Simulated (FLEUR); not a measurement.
# Fe2 W6 Fe2 001: which magnetic order is lowest

Does Fe2 W6 Fe2 001 prefer parallel or opposed moments?

Calculated with FLEUR MaX-R8.1; PBE; all-electron FLAPW film, Dirac cores, scalar-relativistic bands.

## (1) Starting point

The cell holds 10 atoms: 4 Fe and 6 W. Cell: a = 3.165 Å, b = 3.165 Å, c = 25.028 Å, α = 90.0°, β = 90.0°, γ = 90.0°. Ideal sites on the substrate's mesh, layer spacings from atomic volumes, unrelaxed. Vacuum lies along c.

Structure file:

```xyz
10
Lattice="3.1650 0.0000 0.0000 0.0000 3.1650 0.0000 0.0000 0.0000 25.0276" Properties=species:S:1:pos:R:3
Fe    0.0000    0.0000    6.0000
Fe    1.5825    1.5825    7.1780
W     0.0000    0.0000    8.5581
W     1.5825    1.5825   10.1404
W     0.0000    0.0000   11.7226
W     1.5825    1.5825   13.3049
W     0.0000    0.0000   14.8872
W     1.5825    1.5825   16.4695
Fe    0.0000    0.0000   17.8496
Fe    1.5825    1.5825   19.0276
```

It is built of layers of Fe (space group 229) and W (space group 229).

## (2) Start 1: ferro ++++

The parallel start is the test of whether parallel moments hold.

inpgen writes inp.xml from crystal.txt; cutoffs, mixing, functional, smearing and local orbitals are then set in the file. The k list default-1 (kpts.xml, not shown) is a Γ-centred 20×20×1 mesh; where the ranks do not divide the number of points, some are split in two of half the weight.

File inp.xml:

```
<?xml version="1.0" encoding="UTF-8" standalone="no"?>
<fleurInput fleurInputVersion="0.39">
   <comment>
      Fe2W3
   </comment>
   <calculationSetup>
      <cutoffs Kmax="3.61" Gmax="10.8" GmaxXC="10.8" numbands="0"/>
      <scfLoop itmax="150" minDistance="0.00002" maxIterBroyd="15" imix="Anderson" alpha="0.03" precondParam="0.0" spinf="2.0" sdNocoIR="T"/>
      <coreElectrons ctail="T" frcor="F" kcrel="0" coretail_lmax="0"/>
      <xcFunctional name="pbe" relativisticCorrections="F"/>
      <magnetism jspins="2"/>
      <soc l_soc="F" theta="0.0" phi="0.0" spav="F"/>
      <expertModes spex="0" secvar="F"/>
      <geometryOptimization l_f="F" forcealpha="1.0" forcemix="BFGS" epsdisp="0.00001" epsforce="0.00001"/>
      <ldaU l_linMix="F" mixParam="0.05" spinf="1.0"/>
   </calculationSetup>
   <cell>
      <bzIntegration valenceElectrons="148.0" mode="hist" fermiSmearingEnergy="0.00183747">
         <kPointListSelection listName="default-1"/>
         <xi:include xmlns:xi="http://www.w3.org/2001/XInclude" href="kpts.xml"> </xi:include>
      </bzIntegration>
      <xi:include xmlns:xi="http://www.w3.org/2001/XInclude" href="sym.xml"> </xi:include>
      <filmLattice scale="1.0" dVac="29.96" dTilda="32.46">
         <bravaisMatrixFilm>
            <row-1>    5.9809831843589993     0.0000000000000000</row-1>
            <row-2>    0.0000000000000000     5.9809831843589993</row-2>
         </bravaisMatrixFilm>
         <vacuumEnergyParameters vacuum="1" spinUp="-.25" spinDown="-.25"/>
      </filmLattice>
   </cell>
   <atomSpecies>
      <species name="Iron (Fe) 2.600" element="Fe" atomicNumber="26">
         <mtSphere radius="2.27" gridPoints="751" logIncrement="0.016"/>
         <atomicCutoffs lmax="8" lnonsphr="6"/>
         <electronConfig flipSpins="F">
            <coreConfig>(1s1/2) (2s1/2) (2p1/2) (2p3/2)</coreConfig>
            <valenceConfig>(3s1/2) (3p1/2) (3p3/2) (4s1/2) (3d3/2) (3d5/2)</valenceConfig>
            <stateOccupation state="(3d3/2)" spinUp="1.3" spinDown="1.1"/>
            <stateOccupation state="(3d5/2)" spinUp="3.0" spinDown="0.6"/>
         </electronConfig>
         <energyParameters s="4" p="4" d="3" f="4"/>
         <lo type="SCLO" l="0" n="3" eDeriv="0"/>
         <lo type="SCLO" l="1" n="3" eDeriv="0"/>
      </species>
      <species name="Tungsten (W)" element="W" atomicNumber="74">
         <mtSphere radius="2.32" gridPoints="767" logIncrement="0.017"/>
         <atomicCutoffs lmax="8" lnonsphr="6"/>
         <electronConfig flipSpins="F">
            <coreConfig>(1s1/2) (2s1/2) (2p1/2) (2p3/2) (3s1/2) (3p1/2) (3p3/2) (4s1/2) (3d3/2) (3d5/2) (4p1/2) (4p3/2) (4d3/2) (4d5/2) (4f5/2) (4f7/2)</coreConfig>
            <valenceConfig>(5s1/2) (5p1/2) (5p3/2) (6s1/2) (5d3/2) (5d5/2)</valenceConfig>
            <stateOccupation state="(5d3/2)" spinUp="0.800000" spinDown="0.800000"/>
            <stateOccupation state="(5d5/2)" spinUp="1.200000" spinDown="1.200000"/>
         </electronConfig>
         <energyParameters s="6" p="6" d="5" f="5"/>
         <lo type="SCLO" l="0" n="5" eDeriv="0"/>
         <lo type="SCLO" l="1" n="5" eDeriv="0"/>
      </species>
   </atomSpecies>
   <atomGroups>
      <atomGroup species="Iron (Fe) 2.600">
         <filmPos label="                   1">-1.000/4.000 -1.000/4.000 -12.3092467733</filmPos>
         <filmPos label="                  10">1.000/4.000 1.000/4.000 12.3092467733</filmPos>
         <force calculate="T" relaxXYZ="TTT"/>
      </atomGroup>
      <atomGroup species="Iron (Fe) 2.600">
         <filmPos label="                   2">1.000/4.000 1.000/4.000 -10.0832019962</filmPos>
         <filmPos label="                   9">-1.000/4.000 -1.000/4.000 10.0832019962</filmPos>
         <force calculate="T" relaxXYZ="TTT"/>
      </atomGroup>
      <atomGroup species="Tungsten (W)">
         <filmPos label="                   3">-1.000/4.000 -1.000/4.000 -7.4751536143</filmPos>
         <filmPos label="                   8">1.000/4.000 1.000/4.000 7.4751536143</filmPos>
         <force calculate="T" relaxXYZ="TTT"/>
      </atomGroup>
      <atomGroup species="Tungsten (W)">
         <filmPos label="                   4">1.000/4.000 1.000/4.000 -4.4851016276</filmPos>
         <filmPos label="                   7">-1.000/4.000 -1.000/4.000 4.4851016276</filmPos>
         <force calculate="T" relaxXYZ="TTT"/>
      </atomGroup>
      <atomGroup species="Tungsten (W)">
         <filmPos label="                   5">-1.000/4.000 -1.000/4.000 -1.4950496410</filmPos>
         <filmPos label="                   6">1.000/4.000 1.000/4.000 1.4950496410</filmPos>
         <force calculate="T" relaxXYZ="TTT"/>
      </atomGroup>
   </atomGroups>
   <output dos="F" band="F" slice="F">
      <bandDOS minEnergy="-.5*Htr" maxEnergy="0.5*Htr" sigma="0.015" storeEVData="T"/>
      <plotting iplot="0" polar="F">
         <plot TwoD="T" vec1="  1.0  0.0  0.0" vec2="  0.0  1.0  0.0" vec3="  0.0  0.0  1.0" zero="  0.0  0.0 -0.5" file="plot"/>
      </plotting>
      <moessbauerParams electricFieldGradient="F" isomerShift="F" coreHyperfine="F" valenceHyperfine="F"/>
   </output>
</fleurInput>
```

File crystal.txt:

```
Fe2W3
&input film=T cartesian=F /
3.16500000000  0.00000000000  0.00000000000
0.00000000000  3.16500000000  0.00000000000
0.00000000000  0.00000000000  1.00000000000
1.8897261246
1.0 1.0 1.0

10
26 0.00000000000  0.00000000000  -12.30924677335 : 2.600
26 0.50000000000  0.50000000000  -10.08320199620 : 2.600
74 0.00000000000  0.00000000000  -7.47515361429
74 0.50000000000  0.50000000000  -4.48510162762
74 0.00000000000  0.00000000000  -1.49504964095
74 0.50000000000  0.50000000000  1.49504964095
74 0.00000000000  0.00000000000  4.48510162762
74 0.50000000000  0.50000000000  7.47515361429
26 0.00000000000  0.00000000000  10.08320199620 : 2.600
26 0.50000000000  0.50000000000  12.30924677335 : 2.600

&kpt div1=20 div2=20 div3=1 gamma=T /
```

On the command line:

```
> OMP_NUM_THREADS=1 inpgen -f crystal.txt > inpgen.log  # inp.xml is then edited as shown
> OMP_NUM_THREADS=1 mpirun -n 4 fleur_MPI > fleur.log
```

The program printed:

```text
Welcome to FLEUR        (www.flapw.de)
      MaX-Release 8.1          (www.max-centre.eu)

 ========== k-point set info ==========
 Selected k-point list: default-1
 k-point list type: mesh
 0 x 0 x 0
 Number of k points: 68

 ------------Calculation Setup---------------------------
 Number of MPI-tasks      :            4
 Number of PE/node        :            4
 Number of OMP-threads    :            1
 k-points in parallel     :            4
 pe's per k-point         :            1
 No of k-point loops      :           17
 Eigenvalue solver        :       lapack
 Number of basis functions:         1005
 Approximate size of matrices (H+S) per k-point:         0.015 GB
 --------------------------------------------------------
 Iteration:     1   Distance:      22.77987035 me/bohr^3
 Iteration:     2   Distance:      17.18038362 me/bohr^3
 Iteration:     3   Distance:      12.22956149 me/bohr^3
 Iteration:     4   Distance:      12.73203625 me/bohr^3
 Iteration:     5   Distance:       8.03744225 me/bohr^3
 Iteration:     6   Distance:      10.09983056 me/bohr^3
 Iteration:     7   Distance:      10.06873258 me/bohr^3
 Iteration:     8   Distance:       4.17280243 me/bohr^3
 Iteration:     9   Distance:       4.17268161 me/bohr^3
 Iteration:    10   Distance:       3.07648452 me/bohr^3
[... 33 iterations left out ...]
 Iteration:    44   Distance:       0.00017929 me/bohr^3
 Iteration:    45   Distance:       0.00014312 me/bohr^3
 Iteration:    46   Distance:       0.00011293 me/bohr^3
 Iteration:    47   Distance:       0.00009480 me/bohr^3
 Iteration:    48   Distance:       0.00007902 me/bohr^3
 Iteration:    49   Distance:       0.00007039 me/bohr^3
 Iteration:    50   Distance:       0.00002972 me/bohr^3
 Iteration:    51   Distance:       0.00002636 me/bohr^3
 Iteration:    52   Distance:       0.00002199 me/bohr^3
 Iteration:    53   Distance:       0.00000809 me/bohr^3

 ********************************************************************
 Run finished successfully
 Stop message:
   all done
 ********************************************************************

--- out.xml (last complete iteration) ---
<iteration numberForCurrentRun="   53" overallNumber="   53">
         [... left out ...]
         <bandgap value="0.0003794808" units="eV"/>
         <sumValenceSingleParticleEnergies value="-183.1776949708" units="Htr"/>
         <FermiEnergy value="-0.1387639547" units="Htr"/>
         <valenceDensity>
            <mtCharges spin="1">
               <mtCharge atomType="1" total="8.7059352" s="1.1894125" p="3.0918329" d="4.4165882" f="0.0062301"/>
               <mtCharge atomType="2" total="8.3361072" s="1.1927878" p="3.1665417" d="3.9637349" f="0.0102297"/>
               <mtCharge atomType="3" total="5.5650849" s="1.1478675" p="3.0547885" d="1.3415302" f="0.0174848"/>
               <mtCharge atomType="4" total="5.6846730" s="1.1517861" p="3.0628442" d="1.4509123" f="0.0163499"/>
               <mtCharge atomType="5" total="5.6827917" s="1.1511878" p="3.0670055" d="1.4450797" f="0.0167026"/>
            </mtCharges>
            <mtCharges spin="2">
               <mtCharge atomType="1" total="5.8908902" s="1.1709256" p="3.1020463" d="1.6104469" f="0.0060177"/>
               <mtCharge atomType="2" total="6.4981458" s="1.1837416" p="3.1770104" d="2.1253801" f="0.0097040"/>
               <mtCharge atomType="3" total="5.7743607" s="1.1559569" p="3.0681450" d="1.5300758" f="0.0173734"/>
               <mtCharge atomType="4" total="5.7168038" s="1.1522684" p="3.0688510" d="1.4756748" f="0.0170966"/>
               <mtCharge atomType="5" total="5.7071561" s="1.1524425" p="3.0683221" d="1.4661684" f="0.0173403"/>
            </mtCharges>
            <spinDependentCharge spin="1" total="78.2882499" interstitial="10.2190386" mtSpheres="67.9491840" vacuum1="0.0600136"/>
            <spinDependentCharge spin="2" total="69.7117503" interstitial="10.4357934" mtSpheres="59.1747132" vacuum1="0.0506219"/>
            <totalCharge value="148.0000002335"/>
         </valenceDensity>
         [... left out ...]
         <allElectronCharges>
            <spinDependentCharge spin="1" total="278.2882498" interstitial="10.2562494" mtSpheres="267.9119731" vacuum1="0.0600136"/>
            <spinDependentCharge spin="2" total="269.7117502" interstitial="10.4732661" mtSpheres="259.1372404" vacuum1="0.0506219"/>
            <totalCharge value="548.0000000265"/>
         </allElectronCharges>
         <magneticMomentsInMTSpheres units="muBohr">
            <globalMagMoment atomType="1" vec="0.00000   0.00000   2.81504"/>
            <localMagMoment atomType="1" vec="0.00000   0.00000   2.81504"/>
            <globalMagMoment atomType="2" vec="0.00000   0.00000   1.83796"/>
            <localMagMoment atomType="2" vec="0.00000   0.00000   1.83796"/>
            <globalMagMoment atomType="3" vec="0.00000   0.00000  -0.20917"/>
            <localMagMoment atomType="3" vec="0.00000   0.00000  -0.20917"/>
            <globalMagMoment atomType="4" vec="0.00000   0.00000  -0.03211"/>
            <localMagMoment atomType="4" vec="0.00000   0.00000  -0.03211"/>
            <globalMagMoment atomType="5" vec="0.00000   0.00000  -0.02436"/>
            <localMagMoment atomType="5" vec="0.00000   0.00000  -0.02436"/>
         </magneticMomentsInMTSpheres>
         <moessbauerParams unitsHFF="kG" unitsIS="e/bohr^3" unitsEFG="Htr/bohr^2">
         </moessbauerParams>
         <totalEnergy value="  -102087.9214895458" units="Htr">
            <sumOfEigenvalues value="   -62617.7377805434">
               <coreElectrons value="-62434.5600855726"/>
               <valenceElectrons value="-183.1776949708"/>
            </sumOfEigenvalues>
            <densityCoulombPotentialIntegral value="-174233.1180730219"/>
            <densityEffectivePotentialIntegral value="-177077.9547284994"/>
            <chargeDenXCDenIntegral value="-2176.1162348493"/>
            <FockExchangeEnergyValence value="0.0000000000"/>
            <FockExchangeEnergyCore value="0.0000000000"/>
            <atomTypeDependentContributions atomType="1">
               <electronNucleiInteractionDifferentMTs value="3036.6839647736"/>
               <MadelungTerm value="-11.3740729644"/>
            </atomTypeDependentContributions>
            <atomTypeDependentContributions atomType="2">
               <electronNucleiInteractionDifferentMTs value="3039.3736385986"/>
               <MadelungTerm value="-8.7664107628"/>
            </atomTypeDependentContributions>
            <atomTypeDependentContributions atomType="3">
               <electronNucleiInteractionDifferentMTs value="40323.7742336777"/>
               <MadelungTerm value="-62.3518055684"/>
            </atomTypeDependentContributions>
            <atomTypeDependentContributions atomType="4">
               <electronNucleiInteractionDifferentMTs value="40326.3701773545"/>
               <MadelungTerm value="-60.3448768893"/>
            </atomTypeDependentContributions>
            <atomTypeDependentContributions atomType="5">
               <electronNucleiInteractionDifferentMTs value="40325.8805331892"/>
               <MadelungTerm value="-60.5434523631"/>
            </atomTypeDependentContributions>
            <tkbTimesEntropy value="0.0027701114"/>
            <freeEnergy value="-102087.9242596572"/>
            <extrapolationTo0K value="-102087.9228746015"/>
         </totalEnergy>
         <densityConvergence units="me/bohr^3">
            <chargeDensity spin="1" distance="0.0000043062"/>
            <chargeDensity spin="2" distance="0.0000060339"/>
            <overallChargeDensity distance="0.0000080855"/>
            <spinDensity distance="0.0000066729"/>
         </densityConvergence>
      </iteration>
```

The job ended after 15 min (4 MPI ranks of Arm Neoverse V2, shared host; peak memory 0.59 GiB).

Spin moment in the muffin-tin sphere by atom:

```tsv
atom	spin moment in the muffin-tin sphere (μB)
Fe1	2.81
Fe2	1.84
W3	-0.21
W4	-0.03
W5	-0.02
W6	-0.02
W7	-0.03
W8	-0.21
Fe9	1.84
Fe10	2.81
```

This step gave:

| Quantity | Value |
| --- | --- |
| free energy | -2777953.9381 eV |
| program's band gap on this mesh (in a metal only a level spacing) | 3.79e-4 eV |
| magnetization | 8.576 μB |
| final state | ferromagnetic, with opposed induced moments |

After 53 cycles the largest moment stands at 2.82 μB.

(Continued in part 2 of 2.)

[Logs and program files are shortened in this print: banners, set-up blocks, solver, clock and traceback lines can be left out without a mark of their own.]

[Logs are printed without paths, hosts, clocks, repeated set-up lines and the standing remarks that a program may print on its own settings, such as how far it seeks lower states.]

[Hosts, paths, dates, database ids (printed as entryN), source tags and the programs' standing remarks are cut or masked in the printed files.]

[Where a cell is said to come from a database of computed structures, the database is the Materials Project.]
